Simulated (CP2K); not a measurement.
# Inner-shell spectrum of succinimide, part 2 of 3

Aim: the absorption lines of gas-phase succinimide (C K edge), atom by atom, and how they depend on functional, basis and the core-level correction.

CP2K 2026.2; core excitations of succinimide by linear-response TDDFT with core-valence separation.

So far. Step 2 (Relaxing the start structure): The optimisation converged. Bond lengths (Å): O1–C2 1.219, C2–C3 1.527, C2–N7 1.394, C3–C4 1.537, C4–C5 1.528, C5–O6 1.219, C5–N7 1.393, C–H 1.097, N–H 1.018.

## Step 4: GW2X correction, C K edge

Level of this step: core excitations by linear-response TDDFT with core-valence separation, all-electron GAPW, PBEh(45%), GW2X correction of the core level (CP2K).

Changed: GW2X switched on. The orbitals of the earlier run with this functional and basis are copied in, so most of the SCF is skipped.

run.inp reads:

```
&GLOBAL
  PROJECT mol
  RUN_TYPE ENERGY
  PRINT_LEVEL LOW
  PREFERRED_DIAG_LIBRARY SCALAPACK
&END GLOBAL
&FORCE_EVAL
  &DFT
    BASIS_SET_FILE_NAME EMSL_BASIS_SETS
    POTENTIAL_FILE_NAME POTENTIAL
    AUTO_BASIS RI_XAS MEDIUM
    CHARGE 0
    &MGRID
      CUTOFF 300
      REL_CUTOFF 50
      NGRIDS 5
    &END MGRID
    &QS
      METHOD GAPW
    &END QS
    &POISSON
      PERIODIC NONE
      PSOLVER WAVELET
    &END POISSON
    &SCF
      SCF_GUESS RESTART
      EPS_SCF 1.0E-07
      MAX_SCF 60
    &END SCF
    &XC
      &XC_FUNCTIONAL
        &HYB_GGA_XC_PBEH
          _BETA 0.45
        &END HYB_GGA_XC_PBEH
      &END XC_FUNCTIONAL
      &HF
        FRACTION 0.45
        &MEMORY
          MAX_MEMORY 6000
        &END MEMORY
      &END HF
    &END XC
    &XAS_TDP
      &DONOR_STATES
        DEFINE_EXCITED BY_INDEX
        ATOM_LIST 2 3
        STATE_TYPES 1s 1s
        N_SEARCH 7
        LOCALIZE
      &END DONOR_STATES
      TAMM_DANCOFF T
      N_EXCITED 30
      GRID C 150 200
      &KERNEL
        RI_REGION 3
        &XC_FUNCTIONAL
          &HYB_GGA_XC_PBEH
            _BETA 0.45
          &END HYB_GGA_XC_PBEH
        &END XC_FUNCTIONAL
        &EXACT_EXCHANGE
          FRACTION 0.45
        &END EXACT_EXCHANGE
      &END KERNEL
      &GW2X
      &END GW2X
    &END XAS_TDP
    &LOCALIZE
    &END LOCALIZE
  &END DFT
  &SUBSYS
    &CELL
      ABC 13 13 13
      PERIODIC NONE
    &END CELL
    &TOPOLOGY
      &CENTER_COORDINATES
      &END CENTER_COORDINATES
    &END TOPOLOGY
    &COORD
      O     2.404292    0.432335    0.695895
      C     1.240514    0.267486    0.373675
      C     0.565274   -0.997276   -0.150823
      C    -0.902342   -0.609526   -0.390511
      C    -1.004743    0.862573    0.006108
      O    -1.979351    1.593951   -0.020965
      N     0.262474    1.259054    0.428292
      H     0.694950   -1.792940    0.593934
      H     1.090014   -1.324375   -1.057674
      H    -1.613985   -1.183957    0.215856
      H    -1.220323   -0.713757   -1.435758
      H     0.463225    2.206434    0.741970
    &END COORD
    &KIND O
      BASIS_SET aug-cc-pVDZ
      POTENTIAL ALL
    &END KIND
    &KIND C
      BASIS_SET aug-cc-pVDZ
      POTENTIAL ALL
    &END KIND
    &KIND N
      BASIS_SET aug-cc-pVDZ
      POTENTIAL ALL
    &END KIND
    &KIND H
      BASIS_SET aug-cc-pVDZ
      POTENTIAL ALL
    &END KIND
  &END SUBSYS
&END FORCE_EVAL
```

Launch:

```console
$ OMP_NUM_THREADS=4 cp2k.psmp -i run.inp -o run.out
```

Numbers of over 12 decimals in the logs are rounded to 6 here.

The program printed:

```text
 [... SCF ...]
 Total energy:                                              -360.342663
 [...]
  # Start of calculations for donor state of type 1s for atom   2 of kind C
    The following localized MO(s) have been associated with the donor state(s)
    based on the overlap with the components of a minimal STO basis:
                                             Spin   MO index     overlap(sum)
                                                1          5          0.99884
    The next best overlap for spin 1 is 0.00000 for MO with index    1
    Mulliken population analysis retricted to the associated MO(s) yields:
                                                  Spin  MO index     charge
                                                     1         5      0.999
    - GW2X correction for donor MO with spin  1 and MO index    5:
                             iteration                convergence (eV)
                                     1                       11.369495
                                     2                        1.298930
                                     3                        0.008191
      Final GW2X shift for this donor MO (eV):   6.419150
    Calculations done:
    First singlet XAS excitation energy (eV):                289.562420
    Ionization potentials for XPS (GW2X):                    296.204802
  # Start of calculations for donor state of type 1s for atom   3 of kind C
    The following localized MO(s) have been associated with the donor state(s)
    based on the overlap with the components of a minimal STO basis:
                                             Spin   MO index     overlap(sum)
                                                1          7          0.99120
    The next best overlap for spin 1 is 0.00000 for MO with index    1
    Mulliken population analysis retricted to the associated MO(s) yields:
                                                  Spin  MO index     charge
                                                     1         7      0.991
    - GW2X correction for donor MO with spin  1 and MO index    7:
                             iteration                convergence (eV)
                                     1                       11.627890
                                     2                        1.363532
                                     3                        0.009185
      Final GW2X shift for this donor MO (eV):   6.090678
    Calculations done:
    First singlet XAS excitation energy (eV):                289.822849
    Ionization potentials for XPS (GW2X):                    293.102128
  !===========================================================================!
  !     End of TDDFPT driven X-rays absorption spectroscopy calculations      !
  !===========================================================================!
 ENERGY| Total FORCE_EVAL ( QS ) energy [hartree]           -358.632379
```

Elapsed: 21 s, on 4 threads of Arm Neoverse V1, shared host; peak memory 2.5 GiB; 63 s of CPU time.

The closing ENERGY line (-358.632 Ha) differs from the SCF total energy (-360.343 Ha); it is printed after the GW2X step and isn't used here.

Against PBEh(45%) in aug-cc-pVDZ, the leading lines move by +6.42 eV (C2, to 289.56) and +6.09 eV (C3, to 290.57).

```
atom  GW2X shift (eV)  core ionisation energy (eV)  leading line (eV)  term value (eV)
  C2             6.42                       296.20             289.56             6.64
  C3             6.09                       293.10             290.57             2.53
```

## Step 5: Another functional, C K edge

Changed: functional from PBEh(45%) to PBE0.

run.inp reads:

```
&GLOBAL
  PROJECT mol
  RUN_TYPE ENERGY
  PRINT_LEVEL LOW
  PREFERRED_DIAG_LIBRARY SCALAPACK
&END GLOBAL
&FORCE_EVAL
  &DFT
    BASIS_SET_FILE_NAME EMSL_BASIS_SETS
    POTENTIAL_FILE_NAME POTENTIAL
    AUTO_BASIS RI_XAS MEDIUM
    CHARGE 0
    &MGRID
      CUTOFF 300
      REL_CUTOFF 50
      NGRIDS 5
    &END MGRID
    &QS
      METHOD GAPW
    &END QS
    &POISSON
      PERIODIC NONE
      PSOLVER WAVELET
    &END POISSON
    &SCF
      SCF_GUESS ATOMIC
      EPS_SCF 1.0E-07
      MAX_SCF 60
    &END SCF
    &XC
      &XC_FUNCTIONAL
        &HYB_GGA_XC_PBEH
        &END HYB_GGA_XC_PBEH
      &END XC_FUNCTIONAL
      &HF
        FRACTION 0.25
        &MEMORY
          MAX_MEMORY 6000
        &END MEMORY
      &END HF
    &END XC
    &XAS_TDP
      &DONOR_STATES
        DEFINE_EXCITED BY_INDEX
        ATOM_LIST 2 3
        STATE_TYPES 1s 1s
        N_SEARCH 7
        LOCALIZE
      &END DONOR_STATES
      TAMM_DANCOFF T
      N_EXCITED 30
      GRID C 150 200
      &KERNEL
        RI_REGION 3
        &XC_FUNCTIONAL
          &HYB_GGA_XC_PBEH
          &END HYB_GGA_XC_PBEH
        &END XC_FUNCTIONAL
        &EXACT_EXCHANGE
          FRACTION 0.25
        &END EXACT_EXCHANGE
      &END KERNEL
    &END XAS_TDP
    &LOCALIZE
    &END LOCALIZE
  &END DFT
  &SUBSYS
    &CELL
      ABC 13 13 13
      PERIODIC NONE
    &END CELL
    &TOPOLOGY
      &CENTER_COORDINATES
      &END CENTER_COORDINATES
    &END TOPOLOGY
    &COORD
      O     2.404292    0.432335    0.695895
      C     1.240514    0.267486    0.373675
      C     0.565274   -0.997276   -0.150823
      C    -0.902342   -0.609526   -0.390511
      C    -1.004743    0.862573    0.006108
      O    -1.979351    1.593951   -0.020965
      N     0.262474    1.259054    0.428292
      H     0.694950   -1.792940    0.593934
      H     1.090014   -1.324375   -1.057674
      H    -1.613985   -1.183957    0.215856
      H    -1.220323   -0.713757   -1.435758
      H     0.463225    2.206434    0.741970
    &END COORD
    &KIND O
      BASIS_SET aug-cc-pVDZ
      POTENTIAL ALL
    &END KIND
    &KIND C
      BASIS_SET aug-cc-pVDZ
      POTENTIAL ALL
    &END KIND
    &KIND N
      BASIS_SET aug-cc-pVDZ
      POTENTIAL ALL
    &END KIND
    &KIND H
      BASIS_SET aug-cc-pVDZ
      POTENTIAL ALL
    &END KIND
  &END SUBSYS
&END FORCE_EVAL
```

The program printed:

```text
 [... SCF ...]
 Total energy:                                              -360.327429
 [...]
  # Start of calculations for donor state of type 1s for atom   2 of kind C
    The following localized MO(s) have been associated with the donor state(s)
    based on the overlap with the components of a minimal STO basis:
                                             Spin   MO index     overlap(sum)
                                                1          5          0.99876
[...]
Mulliken population analysis retricted to the associated MO(s) yields:
                                                  Spin  MO index     charge
                                                     1         7      0.989
    Calculations done:
    First singlet XAS excitation energy (eV):                276.993256
  !===========================================================================!
  !     End of TDDFPT driven X-rays absorption spectroscopy calculations      !
  !===========================================================================!
 ENERGY| Total FORCE_EVAL ( QS ) energy [hartree]           -360.327429
```

Elapsed: 48 s, on 4 threads; peak memory 2.4 GiB.

Against PBEh(45%) in aug-cc-pVDZ, the leading lines move by -5.04 eV (C2, to 278.10) and -6.52 eV (C3, to 277.96); the strength of C2's goes from 0.0740 to 0.0597. The next line of C2 over the strength cut lies 2.42 eV higher, against 5.78.

## Step 6: GW2X on another functional, C K edge

Changed: functional from PBEh(45%) to PBE0 and GW2X switched on. The orbitals of the earlier run with this functional and basis are copied in, so most of the SCF is skipped.

run.inp reads:

```
&GLOBAL
  PROJECT mol
  RUN_TYPE ENERGY
  PRINT_LEVEL LOW
  PREFERRED_DIAG_LIBRARY SCALAPACK
&END GLOBAL
&FORCE_EVAL
  &DFT
    BASIS_SET_FILE_NAME EMSL_BASIS_SETS
    POTENTIAL_FILE_NAME POTENTIAL
    AUTO_BASIS RI_XAS MEDIUM
    CHARGE 0
    &MGRID
      CUTOFF 300
      REL_CUTOFF 50
      NGRIDS 5
    &END MGRID
    &QS
      METHOD GAPW
    &END QS
    &POISSON
      PERIODIC NONE
      PSOLVER WAVELET
    &END POISSON
    &SCF
      SCF_GUESS RESTART
      EPS_SCF 1.0E-07
      MAX_SCF 60
    &END SCF
    &XC
      &XC_FUNCTIONAL
        &HYB_GGA_XC_PBEH
        &END HYB_GGA_XC_PBEH
      &END XC_FUNCTIONAL
      &HF
        FRACTION 0.25
        &MEMORY
          MAX_MEMORY 6000
        &END MEMORY
      &END HF
    &END XC
    &XAS_TDP
      &DONOR_STATES
        DEFINE_EXCITED BY_INDEX
        ATOM_LIST 2 3
        STATE_TYPES 1s 1s
        N_SEARCH 7
        LOCALIZE
      &END DONOR_STATES
      TAMM_DANCOFF T
      N_EXCITED 30
      GRID C 150 200
      &KERNEL
        RI_REGION 3
        &XC_FUNCTIONAL
          &HYB_GGA_XC_PBEH
          &END HYB_GGA_XC_PBEH
        &END XC_FUNCTIONAL
        &EXACT_EXCHANGE
          FRACTION 0.25
        &END EXACT_EXCHANGE
      &END KERNEL
      &GW2X
      &END GW2X
    &END XAS_TDP
    &LOCALIZE
    &END LOCALIZE
  &END DFT
  &SUBSYS
    &CELL
      ABC 13 13 13
      PERIODIC NONE
    &END CELL
    &TOPOLOGY
      &CENTER_COORDINATES
      &END CENTER_COORDINATES
    &END TOPOLOGY
    &COORD
      O     2.404292    0.432335    0.695895
      C     1.240514    0.267486    0.373675
      C     0.565274   -0.997276   -0.150823
      C    -0.902342   -0.609526   -0.390511
      C    -1.004743    0.862573    0.006108
      O    -1.979351    1.593951   -0.020965
      N     0.262474    1.259054    0.428292
      H     0.694950   -1.792940    0.593934
      H     1.090014   -1.324375   -1.057674
      H    -1.613985   -1.183957    0.215856
      H    -1.220323   -0.713757   -1.435758
      H     0.463225    2.206434    0.741970
    &END COORD
    &KIND O
      BASIS_SET aug-cc-pVDZ
      POTENTIAL ALL
    &END KIND
    &KIND C
      BASIS_SET aug-cc-pVDZ
      POTENTIAL ALL
    &END KIND
    &KIND N
      BASIS_SET aug-cc-pVDZ
      POTENTIAL ALL
    &END KIND
    &KIND H
      BASIS_SET aug-cc-pVDZ
      POTENTIAL ALL
    &END KIND
  &END SUBSYS
&END FORCE_EVAL
```

The program printed:

```text
 [... SCF ...]
 Total energy:                                              -360.327429
 [...]
  # Start of calculations for donor state of type 1s for atom   2 of kind C
    The following localized MO(s) have been associated with the donor state(s)
    based on the overlap with the components of a minimal STO basis:
                                             Spin   MO index     overlap(sum)
                                                1          5          0.99876
[...]
3                        0.009758
      Final GW2X shift for this donor MO (eV):  13.263583
    Calculations done:
    First singlet XAS excitation energy (eV):                290.256839
    Ionization potentials for XPS (GW2X):                    292.853930
  !===========================================================================!
  !     End of TDDFPT driven X-rays absorption spectroscopy calculations      !
  !===========================================================================!
 ENERGY| Total FORCE_EVAL ( QS ) energy [hartree]           -358.614100
```

The job ended after 21 s (4 threads; peak memory 2.5 GiB; 63 s of CPU time).

The closing ENERGY line (-358.614 Ha) differs from the SCF total energy (-360.327 Ha); it is printed after the GW2X step and isn't used here.

Against PBEh(45%) in aug-cc-pVDZ, the leading lines move by +8.50 eV (C2, to 291.64) and +6.75 eV (C3, to 291.23). The next line of C2 over the strength cut lies 2.41 eV higher, against 5.78.

```
atom  GW2X shift (eV)  core ionisation energy (eV)  leading line (eV)  term value (eV)
  C2            13.54                       295.74             291.64             4.10
  C3            13.26                       292.85             291.23             1.62
```

## Step 7: Another basis, C K edge

Changed: basis from aug-cc-pVDZ to 6-31G*.

run.inp reads:

```
&GLOBAL
  PROJECT mol
  RUN_TYPE ENERGY
  PRINT_LEVEL LOW
  PREFERRED_DIAG_LIBRARY SCALAPACK
&END GLOBAL
&FORCE_EVAL
  &DFT
    BASIS_SET_FILE_NAME EMSL_BASIS_SETS
    POTENTIAL_FILE_NAME POTENTIAL
    AUTO_BASIS RI_XAS MEDIUM
    CHARGE 0
    &MGRID
      CUTOFF 300
      REL_CUTOFF 50
      NGRIDS 5
    &END MGRID
    &QS
      METHOD GAPW
    &END QS
    &POISSON
      PERIODIC NONE
      PSOLVER WAVELET
    &END POISSON
    &SCF
      SCF_GUESS ATOMIC
      EPS_SCF 1.0E-07
      MAX_SCF 60
    &END SCF
    &XC
      &XC_FUNCTIONAL
        &HYB_GGA_XC_PBEH
          _BETA 0.45
        &END HYB_GGA_XC_PBEH
      &END XC_FUNCTIONAL
      &HF
        FRACTION 0.45
        &MEMORY
          MAX_MEMORY 6000
        &END MEMORY
      &END HF
    &END XC
    &XAS_TDP
      &DONOR_STATES
        DEFINE_EXCITED BY_INDEX
        ATOM_LIST 2 3
        STATE_TYPES 1s 1s
        N_SEARCH 7
        LOCALIZE
      &END DONOR_STATES
      TAMM_DANCOFF T
      N_EXCITED 30
      GRID C 150 200
      &KERNEL
        RI_REGION 3
        &XC_FUNCTIONAL
          &HYB_GGA_XC_PBEH
            _BETA 0.45
          &END HYB_GGA_XC_PBEH
        &END XC_FUNCTIONAL
        &EXACT_EXCHANGE
          FRACTION 0.45
        &END EXACT_EXCHANGE
      &END KERNEL
    &END XAS_TDP
    &LOCALIZE
    &END LOCALIZE
  &END DFT
  &SUBSYS
    &CELL
      ABC 13 13 13
      PERIODIC NONE
    &END CELL
    &TOPOLOGY
      &CENTER_COORDINATES
      &END CENTER_COORDINATES
    &END TOPOLOGY
    &COORD
      O     2.404292    0.432335    0.695895
      C     1.240514    0.267486    0.373675
      C     0.565274   -0.997276   -0.150823
      C    -0.902342   -0.609526   -0.390511
      C    -1.004743    0.862573    0.006108
      O    -1.979351    1.593951   -0.020965
      N     0.262474    1.259054    0.428292
      H     0.694950   -1.792940    0.593934
      H     1.090014   -1.324375   -1.057674
      H    -1.613985   -1.183957    0.215856
      H    -1.220323   -0.713757   -1.435758
      H     0.463225    2.206434    0.741970
    &END COORD
    &KIND O
      BASIS_SET 6-31G*
      POTENTIAL ALL
    &END KIND
    &KIND C
      BASIS_SET 6-31G*
      POTENTIAL ALL
    &END KIND
    &KIND N
      BASIS_SET 6-31G*
      POTENTIAL ALL
    &END KIND
    &KIND H
      BASIS_SET 6-31G*
      POTENTIAL ALL
    &END KIND
  &END SUBSYS
&END FORCE_EVAL
```

The program printed:

```text
 [... SCF ...]
 Total energy:                                              -360.282461
 [...]
  # Start of calculations for donor state of type 1s for atom   2 of kind C
    The following localized MO(s) have been associated with the donor state(s)
    based on the overlap with the components of a minimal STO basis:
                                             Spin   MO index     overlap(sum)
                                                1          5          1.00050
[...]
Mulliken population analysis retricted to the associated MO(s) yields:
                                                  Spin  MO index     charge
                                                     1         7      0.997
    Calculations done:
    First singlet XAS excitation energy (eV):                283.807829
  !===========================================================================!
  !     End of TDDFPT driven X-rays absorption spectroscopy calculations      !
  !===========================================================================!
 ENERGY| Total FORCE_EVAL ( QS ) energy [hartree]           -360.282461
```

Elapsed: 23 s, on 4 threads; peak memory 1.4 GiB; 54 s of CPU time.

Against PBEh(45%) in aug-cc-pVDZ, the leading line moves by +0.10 eV, to 283.24 eV. For C3 the rule picks another line of the list in the two runs, so no shift is given. The next line of C2 over the strength cut lies 6.43 eV higher, against 5.78.

```
                               atom  energy (eV)  states  strength, one atom
 C2 (bonded to C, N and O), 2 alike       283.24       1              0.0737
                                          289.67       1              0.0084
                                          290.23       1              0.0239
                                          290.95       1              0.0221
C3 (bonded to 2 C and 2 H), 2 alike       285.13       1              0.0112
                                          285.68       1              0.0233
                                          286.44       1              0.0403
                                          286.90       1              0.0330
```

(Continued in part 3 of 3.)

[Banner, clock and machine lines of the logs are left out without a mark of their own.]

[Logs are printed without paths, hosts, clocks, repeated set-up lines and the standing remarks that a program may print on its own settings, such as how far it seeks lower states.]

[Hosts, paths, dates, database ids (printed as entryN), source tags and the programs' standing remarks are cut or masked in the printed files.]
